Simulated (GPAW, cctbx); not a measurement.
# CuSnSbWS6: deformation density and structure factors from DFT

Aim: compute the bonding part of the density of CuSnSbWS6, find which reflections carry it, and see how it biases an ordinary refinement.

The cell comes from substitution in a known structure type and wasn't matched to any measured phase. All numbers below are calculated.

## Step 1: Relax the structure

The density hangs on the geometry, so cell and atoms are relaxed first, with the symmetry held. The cutoff is set higher than for the density because stress converges slowly with plane waves.

Settings: GPAW 26.7.0, PBE, 570 eV, 3×3×3 k-points, Fermi–Dirac width 0.05 eV, BFGS to 0.03 eV/Å.

```text
cell
1.0
     0.000000000    4.632500000    4.632500000
     4.632500000    0.000000000    4.632500000
     4.632500000    4.632500000    0.000000000
W Sb Sn Cu S
1 1 1 1 6
Direct
0.000000000 0.000000000 0.000000000
0.500000000 0.500000000 0.500000000
0.750000000 0.750000000 0.750000000
0.250000000 0.250000000 0.250000000
0.254700000 0.254700000 0.745300000
0.745300000 0.745300000 0.254700000
0.254700000 0.745300000 0.254700000
0.745300000 0.254700000 0.745300000
0.254700000 0.745300000 0.745300000
0.745300000 0.254700000 0.254700000
```

```console
$ OMP_NUM_THREADS=1 mpirun -n 4 gpaw python run.py > gpaw.log
```

```text
BFGS:    0      -42.531010        3.604722
BFGS:    1      -43.508477        1.816289
BFGS:    2      -44.093385        1.711545
BFGS:    3      -44.276185        1.603190
...
BFGS:    7      -45.376004        0.182039
BFGS:    8      -45.379260        0.061388
BFGS:    9      -45.379829        0.006072
cell  6.9730 6.9730 6.9730  60.00 60.00 60.00
volume 239.742 A^3, largest force 0.000 eV/A, largest stress 0.04 GPa
```

The cell moved far, while the k-mesh and basis were chosen for the start, so the final shape may be somewhat biased.

After 9 steps the volume has changed by +20.6 % and the energy by -2.849 eV; the largest stress left is 0.04 GPa. It took 3 min on 4 cores of Arm Neoverse V1 (shared host), peak memory 1.7 GiB.

Relaxed structure: F-43m (no. 216), a = 9.8613 Å, b = 9.8613 Å, c = 9.8613 Å, α = 90.00°, β = 90.00°, γ = 90.00°.

```
atom  mult.    x       y    z
  W1      4    0       0    0
 Sb1      4  1/2       0    0
 Sn1      4  1/4     3/4  3/4
 Cu1      4  1/4     1/4  3/4
  S1     24  1/2  0.2612    0
```

## Step 2: The all-electron density

X-rays see the whole electron density, so the PAW density is rebuilt with its core regions. Subtracting spherical free atoms from the same code cancels the cores and leaves the deformation density Δρ, the part due to bonding.

Settings: PBE, 450 eV, 4×4×4 k-points, Fermi–Dirac width 0.05 eV; primitive cell of 10 atoms.

```console
$ OMP_NUM_THREADS=1 mpirun -n 4 gpaw python run.py > gpaw.log
```

```text
|iter:   1|       0s |  -49.286434 | +0.41 |       |
|iter:   2|       1s |  -48.157801 | -0.76 | -0.98 |
|iter:   3|       3s |  -47.411091 | -1.85 | -1.09 |
...
|iter:  14|      21s |  -45.186540c| -6.22 | -4.12c|
|iter:  15|      23s |  -45.186540c| -7.26 | -4.77c|
|iter:  16|      24s |  -45.186540c| -8.09c| -5.36c|
```

```text
grid (70, 70, 70)  electrons 300.000  moved by bonding 1.967 e
deformation density beyond 0.5 A of the nuclei: max 0.149, min -0.134 e/A^3
atom        x       y       z   Voronoi charge  moment
W 1    0.0000  0.0000  0.0000      0.377       0.00
Sb2    0.5000  0.5000  0.5000      0.416       0.00
Sn3    0.2500  0.2500  0.2500      0.529       0.00
Cu4    0.7500  0.7500  0.7500      0.344       0.00
S 5    0.7612  0.2388  0.7612     -0.278       0.00
S 6    0.2388  0.7612  0.2388     -0.278       0.00
S 7    0.2388  0.2388  0.7612     -0.278       0.00
S 8    0.7612  0.7612  0.2388     -0.278       0.00
S 9    0.2388  0.7612  0.7612     -0.278       0.00
S 10   0.7612  0.2388  0.2388     -0.278       0.00
mean inner potential of superposed free atoms 14.156 V
total magnetic moment 0.000 muB
```

Deformation density in a plane through the shortest contact of the W atom at the origin, in 0.01 e/Å³ (clipped at ±99); x from -1.6 to 4.0 Å, y from 2.4 down to -2.4 Å:

```text
  0   1   2   0   .   .   1   2   1   0   0   0   0   0   1   2
  0   1   2   0   .   .   1   1   0   0   0   0   0   0   1   2
  0   0   3   8  11  10   6   2   0   0   0   0   0   0   0   1
  1   0   1   6  11  10   4   1   0   1   1   1   1   1  -1  -2
  3   2  -4  -7   1  -2  -7  -1   3   3   1   2   3   2   0  -4
  9   8  -4  -7   .  -2  -8   1  10   6  -2   .   1   4   3  -3
 12  12   2   3   .   .   3   5  14   7   .   .  -3   5   5  -1
  9   8  -4  -7   .  -2  -8   1  10   6  -2   .   1   4   3  -3
  3   2  -4  -7   1  -2  -7  -1   3   3   1   2   3   2   0  -4
  1   0   1   6  11  10   4   1   0   1   1   1   1   1  -1  -2
  0   0   3   8  11  10   6   2   0   0   0   0   0   0   0   1
  0   1   2   0   .   .   1   1   0   0   0   0   0   0   1   2
  0   1   2   0   .   .   1   2   1   0   0   0   0   0   1   2
```

Atoms in or within 0.15 Å of the plane: W (0.0, 0.0), S (2.4, 0.0), S (0.0, 2.4), S (0.0, -2.4) Å. Dots mark points within about 0.45 Å of a nucleus; large values next to them are atomic features.

S gains most (-0.28 e) and Sn loses most (+0.53 e); S is the most electronegative element, but the order of the others doesn't follow electronegativity. Such charges fall far short of formal ones, since overlapping free atoms already put density on their neighbours. Along the shortest contact from the W atom at the map's origin, W–S at 2.35 Å, Δρ is +0.11 e/Å³ at the midpoint and highest, +0.15, 1.40 Å from W (points within 0.5 Å of a nucleus left out): a bond charge, the mark of covalency, pulled towards S. At the midpoints of other shortest contacts it is +0.04 (Sb–S, 2.58 Å) and 0.00 (S–S, 3.33 Å) e/Å³. Point values carry grid noise of about 0.01 e/Å³. The run needed 16 iterations, 36 s.

## Step 3: Structure factors

The Fourier components of Δρ, added to those of the free atoms, give the static X-ray structure factors; the Mott–Bethe relation turns them into the Fourier components V of the potential that fast electrons feel.

```text
static structure factors of the conventional cell: F in electrons, V (Mott-Bethe) in volts
   h  k  l      d  |F| table  |F| free   |F| DFT   change   |V| free  |V| DFT  change %
   1  1  1  5.6934   139.370   139.347   139.699    0.352     1.048    1.043     -0.5
   0  2  0  4.9307   288.411   288.455   290.237    1.782     2.884    2.677     -7.2
   0  2  2  3.4865   621.416   621.029   617.791   -3.237     4.039    4.227      4.7
   1  3  1  2.9733   106.999   107.153   107.080   -0.073     0.580    0.577     -0.5
   2  2  2  2.8467   118.232   118.287   120.985    2.699     3.017    2.912     -3.5
   0  4  0  2.4653   927.932   927.564   928.344    0.780     7.767    7.744     -0.3
   1  3  3  2.2623    85.683    85.863    85.504   -0.359     0.483    0.470     -2.6
   0  4  2  2.2051   235.736   236.225   235.840   -0.385     1.673    1.682      0.5
   2  4  2  2.0129   545.056   543.714   543.576   -0.138     2.745    2.748      0.1
   3  3  3  1.8978    70.778    71.015    70.900   -0.115     0.530    0.517     -2.5
   1  5  1  1.8978   135.452   135.357   134.996   -0.361     0.696    0.702      0.8
   0  4  4  1.7432   809.801   808.946   808.196   -0.750     5.533    5.544      0.2
   1  5  3  1.6669   112.489   112.389   112.114   -0.275     0.444    0.447      0.6
   2  4  4  1.6436   211.811   212.000   210.452   -1.548     1.177    1.197      1.7
```

The largest X-ray change is -3.24 e on 022, 0.5 % of |F|. For electrons V goes as (Z − F)/g², so a change of F counts against Z − F, which is small at low angle and wherever the atoms' terms cancel: |V| of 020 moves by -7.2 % (2.88 to 2.68 V) against +0.6 % in |F|. The last three rows still change by up to 1.55 e; the table stops while the angles are still low. The tabulated Hartree–Fock atoms differ from the free DFT atoms by up to 1.34 e, so the choice of reference atom matters too.

## Step 4: The functional ladder

The same geometry is run with other functionals, to see whether the bonding signal is larger than the spread between approximations. Free atoms are LDA for LDA and PBE otherwise. Any other changed setting is in the row's label.

```
   run  ΔF 022 (e)  ΔF 222 (e)  ΔF 020 (e)  q(S) (e)  moved (e)  time
   PBE      -3.237      +2.699      +1.782    -0.278      1.967  36 s
   LDA      -3.020      +2.236      +1.610    -0.255      1.801  33 s
revPBE      -3.318      +2.876      +1.895    -0.289      2.099  36 s
```

At the base's settings ΔF(022) spans -3.318 to -3.020 e, a spread of 9 % of the PBE value; over the three listed reflections the spread is at most 24 %, so sign and size hold across the functionals. Times are from shared hosts.

## Step 5: Refining ordinary atoms against data with bonding

Routine crystallography fits spherical atoms. To see the bias, intensities are simulated from tabulated atoms plus the DFT change ΔF, so that bonding alone can misfit (7990 reflections of the full sphere, merged to the counts below, to 0.5 Å, 1 % proportional noise plus counting noise, assumed isotropic U as listed, Δρ smeared by the mean U) and refined with cctbx over different ranges.

| range | data | R1 | GooF | U W1 (true 0.0033) | U Sb1 (true 0.0039) | U Sn1 (true 0.0039) | U Cu1 (true 0.0048) | largest shift (Å) | Δρ max, min (e/Å³) |
| --- | --- | --- | --- | --- | --- | --- | --- | --- | --- |
| all data | 451 | 0.0033 | 0.98 | 0.0033 | 0.0039 | 0.0039 | 0.0048 | 0.0004 | 0.23, -0.18 |
| low resolution, d > 0.84 | 114 | 0.0031 | 1.11 | 0.0033 | 0.0039 | 0.0039 | 0.0048 | 0.0003 | 0.13, -0.12 |
| high order, d < 0.75 | 295 | 0.0034 | 0.94 | 0.0033 | 0.0039 | 0.0039 | 0.0048 | 0.0003 | 0.15, -0.10 |
| occupancies free, d > 0.7 | 182 | 0.0030 | 1.03 | 0.0033 | 0.0039 | 0.0039 | 0.0047 | 0.0004 | 0.13, -0.17 |

With all data GooF is 0.98, so at this noise the bonding hardly shows; the top residual peak lies 0.74 Å from S and 1.61 Å from W. No U is off by more than 3 s.u. at low resolution. With W1 held at 1 and the scale free, the other occupancies refine to Sb1 1.002(0.003), Sn1 1.002(0.004), Cu1 0.998(0.003) and S1 1.000(0.002), within three s.u. of full.

## Step 6: Answer

Bonding moves 1.97 e in the primitive cell of CuSnSbWS6 and changes the structure factors of the conventional cell in the table above by at most 3.24 e (022, 0.5 %), and among reflections above 2 % of the strongest by up to 2.3 % (222). The shortest bond, W–S, has Δρ = +0.11 e/Å³ at its midpoint, a covalent bond charge. At the base's settings ΔF(022) spans -3.318 to -3.020 e, a spread of 9 % of the PBE value; over the three listed reflections the spread is at most 24 %, so sign and size hold across the functionals. With all data GooF is 0.98, so at this noise the bonding hardly shows. Limits: static density, frozen cores, no spin–orbit coupling; no Hubbard U on Cu.

[Outputs are excerpts: Python notices, other lines and further rows are left out; steps that failed or that the build refused (PBEsol, TPSS) are not shown.]

[Logs are printed without paths, hosts, clocks, repeated set-up lines and the standing remarks that a program may print on its own settings, such as how far it seeks lower states.]
